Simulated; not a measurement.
# Changing one interface of CoSi2/GaP/CoSi2, part 3 of 3

What does a monolayer at the interface do to tunnelling in CoSi2/GaP/CoSi2? Both electrodes are CoSi2 fluorite(111) turned by 180 degrees (type B); the barrier is GaP zinc blende(111) (whole bilayers). In the first transport cell, after relaxation, the nearest pair of electrode and barrier is Si–P at 2.30 Å, along the normal, at the lower face and Si–Ga at 2.51 Å, along the normal, at the upper one. Added layers are forced onto the same net, whatever their own spacing. All share a net of side 3.843 Å, which strains the lower electrode by +1.4 % and the barrier by -1.4 %, against typed lattice constants near PBE's. The first steps treat the bulk electrodes alone.

PBE DFT, plane waves, PAW files (the session's first sound run).

So far, transmission at the Fermi level (a spin, zone mean): step 4 (T(E) of the junction, inserted clean, atomic planes in the barrier 6) 0.0423; step 5 (conductance, inserted clean, atomic planes in the barrier 6) 0.0458; step 7 (transmission over a wide range of energy, inserted 1 monolayer of Zn at the …) 0.0170; step 8 (conductance, inserted 1 monolayer of Zn at the left face, gap between the …) 0.0175.

### 9. Relaxing the interfaces, 15 atoms, inserted 1 monolayer of Ti at the left face (continued)

Step by step:

```tsv
step	energy less that of the first step (eV)	largest force component (eV/Å)
1	0.0000	1.3003
2	-0.2772	0.6491
3	-0.3509	0.2110
4	-0.3590	0.1212
5	-0.3623	0.0187
```

Forces are held to the 6 operations that the run works with; a distortion that breaks them can't arise in this run.

The atoms that moved most (Å):

```tsv
atom	dx	dy	dz	length
Si4	0.000	0.000	0.290	0.290
Co3	0.000	0.000	0.156	0.156
Si1	0.000	0.000	0.140	0.140
Si15	0.000	0.000	-0.140	0.140
Ti5	0.000	0.000	0.109	0.109
P6	0.000	0.000	-0.098	0.098
P10	0.000	0.000	-0.091	0.091
P8	0.000	0.000	-0.080	0.080
```

The largest force component on a free atom ends at 0.019 eV/Å. The work functions of the outer faces are 5.38 and 4.94 eV.

### 10. T(E) of the junction, inserted 1 monolayer of Ti at the left face, gap between the electrodes 13.74 Å

This step: PBE DFT, plane waves, PAW files; ballistic transmission by layer matching between semi-infinite leads.

System of this step: CoSi2/1 monolayer of Ti/GaP/CoSi2. The cell holds 59 atoms: 18 Co, 34 Si, 1 Ti, 3 P and 3 Ga. Its edges and angles: a = 3.843 Å, b = 3.843 Å, c = 78.318 Å, α = 90.0°, β = 90.0°, γ = 120.0°. Regions: left electrode, 26 atoms (9 Co and 17 Si); barrier, 7 atoms (1 Ti, 3 P and 3 Ga); right electrode, 26 atoms (17 Si and 9 Co). Vacuum lies along c.

input.yaml

```yaml
crystal:
  lattice:
    - [3.843, 0.0, 0.0]
    - [-1.9215, 3.3281356267, 0.0]
    - [0.0, 0.0, 78.3179039915]
  atoms:
    - { symbol: Co, position: [0.33333333, 0.66666667, 0.0893793072] }
    - { symbol: Si, position: [0.0, 0.0, 0.0988908245] }
    - { symbol: Si, position: [0.33333333, 0.66666667, 0.1189915017] }
    - { symbol: Co, position: [0.0, 0.0, 0.1285030191] }
    - { symbol: Si, position: [0.66666667, 0.33333333, 0.1380145364] }
    - { symbol: Si, position: [0.0, 0.0, 0.1581152136] }
    - { symbol: Co, position: [0.66666667, 0.33333333, 0.1676267309] }
    - { symbol: Si, position: [0.33333333, 0.66666667, 0.1771382483] }
[... 47 atom lines left out ...]
    - { symbol: Co, position: [0.0, 0.0, 0.8714969809] }
    - { symbol: Si, position: [0.66666667, 0.33333333, 0.8810084983] }
    - { symbol: Si, position: [0.0, 0.0, 0.9011091755] }
    - { symbol: Co, position: [0.66666667, 0.33333333, 0.9106206928] }
kpoints:
  mp_grid: { grid: [8, 8, 1] }
scf:
  occupations: { method: fermi_dirac, width: 0.1 }
  max_iter: 150
hamiltonian:
  xc: pbe
output:
  transmission:
    kmesh: [12, 12]
    e_range: [-4, 2]
    de: 0.1
    leads: [[11, 14], [45, 48]]
  dos: { projected: true, e_range: [-6, 5], de: 0.05 }
  write_potential: true
  write_density: true
  volumetric_format: npy
```

The run is started by

```console
$ dft run input.yaml --threads 8 --pin off --max-ram 24576MiB --backend cpu --events-out ev --progress --plain --runs-dir out
```

The job ended after 7.8 min (8 threads of Arm Neoverse N1, shared host; peak memory 11 GiB; 59 min of CPU time).

One spin. Table of transmission, zone mean by energy, zero at the Fermi level:

energy (eV), transmission, zone mean and a bar:
```
    -4.00      0.054 ###
    -3.80      0.179 ###########
    -3.70      0.186 ############
    -3.60      0.126 ########
    -3.40      0.105 #######
    -3.20      0.186 ############
    -3.00      0.239 ###############
    -2.90      0.433 ############################
    -2.80      0.368 ########################
    -2.60      0.257 #################
    -2.30      0.442 #############################
    -2.20      0.462 ##############################
    -2.10      0.321 #####################
    -1.90      0.178 ###########
    -1.70      0.323 #####################
    -1.60      0.425 ############################
    -1.50      0.337 ######################
    -1.30      0.173 ###########
    -1.10      0.218 ##############
    -0.90      0.105 #######
    -0.70      0.052 ###
    -0.50      0.026 #
    -0.30      0.012 
    -0.10      0.020 #
     0.00      0.034 ##
     0.10      0.012 
     0.30      0.011 
     0.60      0.010 
     0.80      0.008 
     1.00      0.005 
     1.20      0.011 
     1.40      0.009 
     1.60      0.016 #
     1.80      0.032 ##
     2.00      0.025 #
```

At the Fermi level the transmission is 0.034, as a zone mean for one spin on this coarse mesh. In the worse lead the potential repeats within 7.1 meV, which the program lets pass.

### 11. Conductance on a fine mesh, inserted 1 monolayer of Ti at the left face, gap between the electrodes 13.74 Å

input.yaml: that of step 10 with these lines changed.

```diff
@@ -74,9 +74,5 @@
   transmission:
-    kmesh: [12, 12]
-    e_range: [-4, 2]
-    de: 0.1
+    kmesh: [24, 24]
+    e_range: [-0.26, 0.27]
+    de: 0.0375
     leads: [[11, 14], [45, 48]]
-  dos: { projected: true, e_range: [-6, 5], de: 0.05 }
-  write_potential: true
-  write_density: true
-  volumetric_format: npy
```

It took 7.9 min on 8 threads; peak memory 11 GiB; 56 min of CPU time.

One spin. The transmission, zone mean by energy, zero at the Fermi level:

```tsv
energy (eV)	transmission, zone mean
-0.260	0.0103
-0.223	0.00914
-0.185	0.00867
-0.147	0.0112
-0.110	0.0183
-0.072	0.0337
-0.035	0.0434
0.003	0.0427
0.040	0.0418
0.077	0.0182
0.115	0.0135
0.152	0.0122
0.190	0.0120
0.228	0.0123
0.265	0.0106
```

G = 2.5e13 S/m² (1/G = 0.0405 Ω µm²), 0.89 times the clean junction, a change inside the error estimates. The largest error estimate is 15 %, from the leads' potential steps. In the worse lead the potential repeats within 7.1 meV, which the program lets pass, though it still puts 15 % of error on the junction's conductance through them.

### 12. The runs side by side

This step: Conductance with and without an inserted layer.

No new run: the results side by side.

Ladder, by row:

```tsv
level	run	G (S/m²)	resistance beyond half of each lead's own (Ω µm²)	core seconds
clean	converged	2.78e13	0.03472	3003
1 monolayer of Zn at the left face	converged	1.05e13	0.09375	3401
1 monolayer of Ti at the left face	converged	2.47e13	0.03929	3369
```

### 13. Results

```
conductance, clean                              : 2.8e13 S/m²
conductance, 1 monolayer of Zn at the left face : 1.1e13 S/m²
conductance, 1 monolayer of Ti at the left face : 2.5e13 S/m²
```

With 1 monolayer of Zn at the left face the conductance is 0.38 times that of the clean junction. With 1 monolayer of Ti at the left face the conductance is 0.89 times that of the clean junction, a change inside the error estimates. The program's largest error estimate on these conductances is 18 %, from the mesh across the current. No spin-orbit coupling, phonons, disorder or image charges enter; the interfaces are ordered, one cell wide and lattice-matched by strain. Semilocal gaps are too small, which can bring a band edge of the barrier nearer to the Fermi level than it is.

[Logs are printed without paths, hosts, clocks, repeated set-up lines and the standing remarks that a program may print on its own settings, such as how far it seeks lower states.]

[Hosts, paths, dates, database ids (printed as entryN), source tags and the programs' standing remarks are cut or masked in the printed files.]
